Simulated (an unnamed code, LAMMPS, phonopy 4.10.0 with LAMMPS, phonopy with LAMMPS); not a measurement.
# MgAl4 (I4/mmm): what fitted potentials make of the phonons, part 3 of 3

Aim: how well do published interatomic potentials give the phonons of MgAl4 (I4/mmm)?

unnamed code; DFT LDA, scalar-relativistic, plane waves, PAW (first level; the others are named where they enter).

So far, highest frequency (cm⁻¹): step 9 (force constants by phonopy, LAMMPS MEAM (Jelinek …) 395.

The structure was built from a prototype and need not be the compound's stable phase.

### 10. The two compared: unnamed-code LDA and LAMMPS MEAM (Jelinek, AlSiMgCuFe) (own cell)

Modes are matched by rank at each shared wavevector, so modes of unlike symmetry can be paired where their order differs.

Worked out from the results:

* root-mean-square difference: 49.74 cm⁻¹
* largest difference: 165.1 cm⁻¹
* root-mean-square difference on the path: 45 cm⁻¹
* largest difference on the path: 165.1 cm⁻¹

The 12 of 42 modes that differ most. Frequencies side by side:

```tsv
q (reciprocal lattice)	mode	unnamed-code LDA (cm⁻¹)	LAMMPS MEAM (Jelinek, AlSiMgCuFe) (own cell) (cm⁻¹)
0 0 0	12	318.5	254.5
0 0 0	14	318.9	387.2
0 0 -0.5	1	-74.8	90.25
0 0 -0.5	2	44.78	99.1
0 0 -0.5	14	334.8	392.8
0 -0.5 0	1	33.32	97.29
0 -0.5 0	7	131.5	193.7
0 -0.5 0	10	274.6	205.7
0 -0.5 0	11	279.6	213.4
0 -0.5 0	12	296.4	215
0 -0.5 0	14	320.4	263.4
0 -0.5 0	15	426.6	327
```

Lines: unnamed-code LDA. Phonon branches along the path, in cm⁻¹:

```tsv
point	branch 1	branch 2	branch 3	branch 4	branch 12	branch 13	branch 14	branch 15
Γ	0	0	0	92	318	319	319	422
halfway	-48	-28	79	130	296	305	334	425
X	-75	45	78	111	298	309	335	426
halfway	-70	15	79	120	300	308	336	426
P	-52	-52	80	135	304	304	336	426
halfway	-31	-20	75	123	302	302	330	426
N	33	63	81	97	296	298	320	427
halfway	44	49	58	102	303	313	322	424
Γ	0	0	0	92	318	319	319	422
halfway	25	25	72	94	295	318	318	422
M	45	45	75	75	272	316	316	421
halfway	27	56	83	87	294	308	312	424
S	-23	77	103	104	293	301	316	427
S0	-23	77	103	104	293	301	316	427
halfway	34	55	68	98	299	312	326	424
Γ	0	0	0	92	318	319	319	422
X	-75	45	78	111	298	309	335	426
halfway	-74	45	78	110	297	310	334	426
R	-69	45	76	109	297	310	333	427
G	-69	45	76	109	297	310	333	427
halfway	42	54	80	87	293	306	315	425
M	45	45	75	75	272	316	316	421
```

The same for LAMMPS MEAM (Jelinek, AlSiMgCuFe) (own cell):

```tsv
point	branch 1	branch 2	branch 3	branch 4	branch 12	branch 13	branch 14	branch 15
Γ	0	0	0	86	254	269	387	387
X	90	99	111	134	295	306	393	395
P	93	93	124	124	301	301	393	395
N	97	101	133	143	215	263	263	327
Γ	0	0	0	86	254	269	387	387
M	56	56	81	81	241	290	388	388
S	94	103	132	143	223	255	272	327
S0	94	103	132	143	223	255	272	327
Γ	0	0	0	86	254	269	387	387
X	90	99	111	134	295	306	393	395
R	91	99	110	132	295	305	390	394
G	91	99	110	132	295	305	390	394
M	56	56	81	81	241	290	388	388
```

Differences on the mesh leave out the acoustic modes at Γ and count each listed wavevector once.

The largest difference on the solved modes is 165.1 cm⁻¹, 39 % of the first level's highest frequency, between 75i and 90 cm⁻¹ as paired by rank.

### 11. Atoms to rest in the given cell, LAMMPS MEAM (Jelinek, AlSiMgCuFe)

The cell is kept, and the atoms are brought to rest at this level, so that the force constants belong to its own geometry. 

relax.py reads:

```python
import os
import numpy as np
from ase.io import read, write
from ase.calculators.lammpslib import LAMMPSlib
from ase.constraints import FixSymmetry
from ase.optimize import BFGS

def calculator(label):
    return LAMMPSlib(lmpcmds=['pair_style meam', 'pair_coeff * * library.meam AlS SiS MgS CuS FeS AlSiMgCuFe.meam MgS AlS'],
                     atom_types={'Mg': 1, 'Al': 2}, lammps_header=['units metal', 'atom_style atomic', 'atom_modify map array sort 0 0'], log_file=label + '.lammps', keep_alive=True)

atoms = read('POSCAR')
atoms.set_constraint(FixSymmetry(atoms, symprec=1e-3))
atoms.calc = calculator('relax')
opt = BFGS(atoms, trajectory='relax.traj')
if not opt.run(fmax=0.002, steps=80):
    raise RuntimeError('relaxation not converged')
print('cell', atoms.cell.cellpar().round(4), 'volume per atom', round(atoms.get_volume() / len(atoms), 4))
```

POSCAR reads:

```
Mg Al
 1.0000000000000000
    -2.0292061704033504    2.0292061704033504    5.7975592417771118
     2.0292061704033504   -2.0292061704033504    5.7975592417771118
     2.0292061704033504    2.0292061704033504   -5.7975592417771118
 Mg  Al 
   1   4
Direct
 -0.0000000000000000 -0.0000000000000000  0.0000000000000000
  0.3933219673771352  0.3933219673771352 -0.0000000000000000
  0.6066780326228648  0.6066780326228647  0.0000000000000000
  0.7499999999999999  0.2499999999999999  0.5000000000000000
  0.2500000000000000  0.7500000000000000  0.5000000000000000
```

Run with:

```sh
python relax.py
```

What it wrote:

```text
[clock times left out]
Step          Energy          fmax
BFGS:    0      -12.955197        0.208938
BFGS:    1      -12.956255        0.145691
BFGS:    2      -12.957273        0.003097
BFGS:    3      -12.957274        0.000047
cell [  6.4689   6.4689   6.4689 143.4371 143.4371  52.6699] volume per atom 19.098
```

The steps of the relaxation:

```tsv
step	energy less that of the first step (eV)	largest force (eV/Å)
1	0.0000	0.2089
2	-0.0011	0.1457
3	-0.0021	0.0031
4	-0.0021	0.0000
```

The atoms that moved most (Å):

```tsv
atom	dx	dy	dz	length
Al2	0.000	0.000	-0.010	0.010
Al3	0.000	0.000	0.010	0.010
```

The relaxed structure:

```xyz
5
Lattice="-2.0292 2.0292 5.7976 2.0292 -2.0292 5.7976 2.0292 2.0292 -5.7976" Properties=species:S:1:pos:R:3 pbc="T T T"
Mg    0.0000    0.0000    0.0000
Al    0.0000    0.0000    4.5506
Al    0.0000    0.0000    7.0445
Al    0.0000    2.0292    2.8988
Al    2.0292    0.0000    2.8988
```

Numbers from this step:

```
volume per atom : 19.10 Å³
```

The free energy falls by 0.4 meV an atom, and the optimiser's largest gradient ends at 4.7e-5 eV/Å.

### 12. Displaced cells, LAMMPS MEAM (Jelinek, AlSiMgCuFe)

forces.py reads:

```python
import os
import numpy as np
from ase.io import read, write
from ase.calculators.lammpslib import LAMMPSlib
from glob import glob

def calculator(label):
    return LAMMPSlib(lmpcmds=['pair_style meam', 'pair_coeff * * library.meam AlS SiS MgS CuS FeS AlSiMgCuFe.meam MgS AlS'],
                     atom_types={'Mg': 1, 'Al': 2}, lammps_header=['units metal', 'atom_style atomic', 'atom_modify map array sort 0 0'], log_file=label + '.lammps', keep_alive=True)

forces = []
for name in sorted(glob('POSCAR-*')):
    atoms = read(name, format='vasp')
    atoms.calc = calculator(name.replace('POSCAR', 'disp'))
    forces.append(atoms.get_forces())
    print(name, 'energy', round(atoms.get_potential_energy(), 6), 'eV  largest force', round(float(abs(forces[-1]).max()), 5), 'eV/A', flush=True)
np.save('forces.npy', np.array(forces))
```

POSCAR reads:

```
Mg Al
 1.0000000000000000
    -2.0292061999999995    2.0292061999999991    5.7975592000000011
     2.0292061999999995   -2.0292062000000000    5.7975592000000011
     2.0292061999999995    2.0292061999999995   -5.7975592000000011
 Mg  Al 
   1   4
Direct
  0.0000000000000000 -0.0000000000000000  0.0000000000000000
  0.3924587000000000  0.3924587000000000  0.0000000000000000
  0.6075413000000000  0.6075413000000000 -0.0000000000000000
  0.7500000000000001  0.2499999999999999  0.5000000000000000
  0.2500000000000002  0.7500000000000000  0.5000000000000001
```

displace.py reads:

```python
import phonopy
from phonopy.interface.calculator import read_crystal_structure, write_supercells_with_displacements

cell, info = read_crystal_structure('POSCAR', interface_mode='vasp')
ph = phonopy.Phonopy(cell, supercell_matrix=[2, 2, 2], primitive_matrix='P')
ph.generate_displacements(distance=0.02)
write_supercells_with_displacements('vasp', ph.supercell, ph.supercells_with_displacements)
ph.save('phonopy_disp.yaml')
print(len(ph.supercells_with_displacements), 'displaced supercells of', len(ph.supercell), 'atoms')
```

Run with:

```sh
python displace.py
python forces.py
```

What it wrote:

```text
POSCAR-001 energy -103.653904 eV  largest force 0.45759 eV/A
POSCAR-002 energy -103.654355 eV  largest force 0.3423 eV/A
POSCAR-003 energy -103.65452 eV  largest force 0.31892 eV/A
POSCAR-004 energy -103.657289 eV  largest force 0.07768 eV/A
```

The largest force components lie between 0.078 and 0.46 eV/Å.

### 13. From forces to phonons, LAMMPS MEAM (Jelinek, AlSiMgCuFe)

phonons.py reads:

```python
import numpy as np
import phonopy

ph = phonopy.load('phonopy_disp.yaml', produce_fc=False, is_nac=False)
f = np.load('forces.npy')
ph.forces = f - f.mean(axis=1, keepdims=True)
ph.produce_force_constants()
ph.symmetrize_force_constants()
ph.run_mesh([2, 2, 2], is_gamma_center=True)
for q, w, x in zip(ph.mesh.qpoints, ph.mesh.weights, ph.mesh.frequencies):
    print('q', np.round(q, 4), 'weight', w, 'THz', np.round(x, 3))
ph.run_mesh([15, 15, 15], is_gamma_center=True)
ph.run_thermal_properties(temperatures=[100, 300], cutoff_frequency=0.05)
for t, F, S, C in zip(*ph.thermal_properties.thermal_properties):
    print(f'T {t:.0f} K  F {F:.3f} kJ/mol  S {S:.3f} J/K/mol  Cv {C:.3f} J/K/mol')
```

Run with:

```sh
python phonons.py
```

What it wrote:

```text
q [0. 0. 0.] weight 1 THz [-0.     0.     0.     5.113  5.113  6.484  7.977  8.416  8.416  8.713
  8.713 13.61  17.788 17.788 19.046]
q [-0.5  0.   0. ] weight 4 THz [-0.57   2.347  3.384  5.02   5.274  5.663  5.898  7.502  7.776  8.
  9.229 12.453 13.821 18.548 24.892]
q [-0.5  0.5  0. ] weight 2 THz [-2.556  4.951  4.951  5.141  5.271  7.602  7.864  8.039  9.415 10.913
 13.55  14.357 14.834 17.203 17.985]
q [ 0.5  0.5 -0.5] weight 1 THz [ 2.821  2.821  4.15   4.15   5.398  5.743  6.487  7.12   7.12  11.153
 11.153 13.589 17.001 17.001 19.101]
T 100 K  F 25.663 kJ/mol  S 28.111 J/K/mol  Cv 44.532 J/K/mol
T 300 K  F 11.600 kJ/mol  S 107.738 J/K/mol  Cv 96.870 J/K/mol
```

Numbers from this step:

```yaml
share_of_modes_beyond_3i_cm_minus1_on_the_dense_interpolated_mesh: 0.0447
lowest_frequency_on_the_path: -94.55 cm⁻¹
highest_optical_zone_centre_mode_no_lo_to_term: 635.3 cm⁻¹
lowest_optical_zone_centre_mode: 170.5 cm⁻¹
lowest_mode_on_the_q_mesh_acoustic_ones_at_the_zone_centre_apart: -85.26 cm⁻¹
```

No LO-TO term; unit eigenvectors of the mass-weighted matrix. The modes at Γ (shares of kinetic energy by element, %):

```tsv
mode	frequency (cm⁻¹)	Mg %	Al %
1	0.0	18	82
2	0.0	18	82
3	0.0	18	82
4	170.5	40	60
5	170.5	40	60
6	216.3	0	100
7	266.1	19	81
8	280.7	42	58
9	280.7	42	58
10	290.6	0	100
11	290.6	0	100
12	454.0	0	100
13	593.3	0	100
14	593.3	0	100
15	635.3	62	38
```

Displacements in mode 5 (170.5 cm⁻¹), the largest set to 1:
```
Mg1  0.01  1.00  0.00
Al2  0.00  0.31  0.00
Al3  0.00  0.31  0.00
Al4 -0.01 -0.76  0.00
Al5 -0.01 -0.76  0.00
```

Displacements in mode 11 (290.6 cm⁻¹), the largest set to 1:
```
Mg1  0.00  0.00  0.00
Al2 -0.01 -0.24  0.00
Al3  0.01  0.24  0.00
Al4  0.05 -1.00  0.00
Al5 -0.05  1.00  0.00
```

Frequencies (cm⁻¹) at each irreducible wavevector; negative means imaginary. Frequencies by wavevector:

```tsv
q (fractions)	star	mode 1	mode 2	mode 3	mode 4	mode 13	mode 14	mode 15
0 0 0	1	0	0	0	170.5	593.4	593.4	635.3
-0.5 0 0	4	-19	78.3	112.9	167.5	461	618.7	830.3
-0.5 0.5 0	2	-85.26	165.2	165.2	171.5	494.8	573.8	599.9
0.5 0.5 -0.5	1	94.09	94.09	138.4	138.4	567.1	567.1	637.1
```

Phonopy, no LO-TO term. The phonon branches at the labelled points (cm⁻¹):

```tsv
point	branch 1	branch 2	branch 3	branch 4	branch 12	branch 13	branch 14	branch 15
Γ	0	0	0	170	454	593	593	635
halfway	-94	152	158	164	456	463	603	761
X	-85	165	165	172	479	495	574	600
halfway	-69	121	165	165	479	495	578	597
P	51	51	165	165	479	495	588	588
halfway	42	64	155	172	434	469	603	751
N	-19	78	113	168	415	461	619	830
halfway	-50	65	96	163	458	474	606	766
Γ	0	0	0	170	454	593	593	635
halfway	59	59	100	159	454	581	581	636
M	94	94	138	138	453	567	567	637
halfway	-59	96	108	140	456	483	587	744
S	-67	85	120	172	420	461	615	825
jump to S0	-67	85	120	172	420	461	615	825
halfway	50	61	65	174	459	461	610	781
Γ	0	0	0	170	454	593	593	635
jump to X	-85	165	165	172	479	495	574	600
halfway	-84	158	160	175	476	479	591	600
R	-80	148	153	180	452	478	601	624
jump to G	-80	148	153	180	452	478	601	624
halfway	87	91	98	99	461	462	600	750
M	94	94	138	138	453	567	567	637
```

The phonon density of states has structure finer than the step of the table below, so its rows give means over 50 cm⁻¹, whole bins alone (the curve runs from -105 to 865 cm⁻¹). Peaks (cm⁻¹: height): Al -56.0: 0.00998, 163.6: 0.0383, 212.3: 0.0451, 316.0: 0.0295, 462.4: 0.0492, 602.6: 0.0352; Mg 248.9: 0.0246, 309.9: 0.00816, 755.1: 0.00436.

Phonopy on the run's constants, 15x15x19 mesh, Gaussian sigma 6.9 cm-1. Phonon density of states against wavenumber; means over each step; values in 1/cm⁻¹/cell:

```tsv
wavenumber (cm⁻¹)	Al	Mg
-50	0.00809	0.00104
0	0.00256	3.8e-4
50	0.00931	0.00136
100	0.0199	0.00261
150	0.0292	0.00312
200	0.0339	0.0114
250	0.0291	0.0196
300	0.0193	0.00651
350	0.0148	0.00288
400	0.00296	6.9e-4
450	0.0305	0.00103
500	0.00515	4.9e-4
550	0.00148	1.4e-4
600	0.0194	7.3e-5
650	0.00140	5.8e-4
700	0.00200	0.00142
750	0.00458	0.00344
800	0.00337	0.00262
```

The thermal lines of the log leave the imaginary modes out and are not taken as results.

The highest mode goes from 427 cm⁻¹ in the first level to 830 cm⁻¹ in the same cell, which was relaxed with LDA and not with MEAM (Jelinek, AlSiMgCuFe).

### 14. Side by side: unnamed-code LDA and LAMMPS MEAM (Jelinek, AlSiMgCuFe)

Modes are paired by rank here, not by symmetry.

Numbers from this step:

| Quantity | Value |
| --- | --- |
| root-mean-square difference | 140.6 cm⁻¹ |
| largest difference | 403.7 cm⁻¹ |
| root-mean-square difference on the path | 136.6 cm⁻¹ |
| largest difference on the path | 403.7 cm⁻¹ |

The 12 of 57 modes that differ most. Frequencies side by side:

```tsv
q (reciprocal lattice)	mode	unnamed-code LDA (cm⁻¹)	LAMMPS MEAM (Jelinek, AlSiMgCuFe) (cm⁻¹)
0 0 0	13	318.9	593.4
0 0 0	14	318.9	593.4
0 0 0	15	422.4	635.3
0 0 -0.5	11	247	452
0 0 -0.5	12	297.6	478.9
0 0 -0.5	13	309.4	494.8
0 0 -0.5	14	334.8	573.8
0 -0.5 0	14	320.4	618.7
0 -0.5 0	15	426.6	830.3
-0.5 -0.5 -0.5	13	316.2	567.1
-0.5 -0.5 -0.5	14	316.2	567.1
-0.5 -0.5 -0.5	15	421.4	637.1
```

Lines: unnamed-code LDA. The phonon branches at the labelled points (cm⁻¹):

(Unchanged from step 10.)

The same for LAMMPS MEAM (Jelinek, AlSiMgCuFe):

```tsv
point	branch 1	branch 2	branch 3	branch 4	branch 12	branch 13	branch 14	branch 15
Γ	0	0	0	170	454	593	593	635
X	-85	165	165	172	479	495	574	600
P	51	51	165	165	479	495	588	588
N	-19	78	113	168	415	461	619	830
Γ	0	0	0	170	454	593	593	635
M	94	94	138	138	453	567	567	637
S	-67	85	120	172	420	461	615	825
S0	-67	85	120	172	420	461	615	825
Γ	0	0	0	170	454	593	593	635
X	-85	165	165	172	479	495	574	600
R	-80	148	153	180	452	478	601	624
G	-80	148	153	180	452	478	601	624
M	94	94	138	138	453	567	567	637
```

Differences on the mesh leave out the acoustic modes at Γ and count each listed wavevector once.

The largest difference on the solved modes is 403.7 cm⁻¹, 95 % of the first level's highest frequency, between 427 and 830 cm⁻¹ as paired by rank.

### 15. The ladder

Results are set side by side.

No LO-TO term in any row; the CPU times of displaced-cell rows hold their relaxation where they had one. Ladder, by row:

```tsv
level	volume (Å³/atom)	highest (cm⁻¹)	mean of the real modes (cm⁻¹)	deepest imaginary point, path included (cm⁻¹; 0: none)	zero-point energy (eV/cell)	CPU time (s)	supercell
unnamed-code LDA	19.1	426.8	204.1	-74.8	–	1082	2x2x2
LAMMPS MEAM (Jelinek, AlSiMgCuFe) (own cell)	20.49	395.1	195.9	-84.2	–	–	2x2x2
LAMMPS MEAM (Jelinek, AlSiMgCuFe)	19.1	830.3	311.5	-94.6	–	–	2x2x2
```

The highest mode spans 395.1 to 830.3 cm⁻¹ over the rows.

### 16. Summary of results

| Property | Result |
| --- | --- |
| space group after relaxation | I4/mmm |
| volume per atom | 19.1 Å³ |
| highest optical zone-centre mode (no LO-TO term) (first level) | 422.4 cm⁻¹ |
| lowest mode on the q mesh (acoustic ones at the zone centre apart) (first level) | -74.8 cm⁻¹ |
| highest frequency, unnamed-code LDA | 426.8 cm⁻¹ |
| highest frequency, LAMMPS MEAM (Jelinek, AlSiMgCuFe) (own cell) | 395.1 cm⁻¹ |
| highest frequency, LAMMPS MEAM (Jelinek, AlSiMgCuFe) | 830.3 cm⁻¹ |

**Reading.** In the first level's cell, LAMMPS MEAM (Jelinek, AlSiMgCuFe) misses unnamed-code LDA by 33 % of its highest frequency (root mean square). Each in its own relaxed cell, LAMMPS MEAM (Jelinek, AlSiMgCuFe) misses unnamed-code LDA by 12 % of its highest frequency (root mean square). With unnamed-code LDA, MgAl4 is unstable, with a mode at 75i cm⁻¹, and its spectrum reaches 427 cm⁻¹. Imaginary modes count as negative numbers here; near zero a small change of the force constants moves a frequency far, so these shares overstate differences in soft modes and another measure could rank the levels otherwise. Where modes are paired by rank, a crossing of modes can hide larger changes than these shares show. Fitted and semiempirical models are trusted only near the systems that they were fitted to. These are harmonic frequencies at zero temperature: anharmonic shifts and linewidths and thermal expansion are left out. In a metal the frequencies hang on the k mesh and the smearing, most of all near Kohn anomalies. The structure is a hypothetical one, built on a prototype.

[Host names and launcher messages were left out of these logs when they were recorded.]

[Logs are printed without paths, hosts, clocks, repeated set-up lines and the standing remarks that a program may print on its own settings, such as how far it seeks lower states.]

[Hosts, paths, dates, database ids (printed as entryN), source tags and the programs' standing remarks are cut or masked in the printed files.]
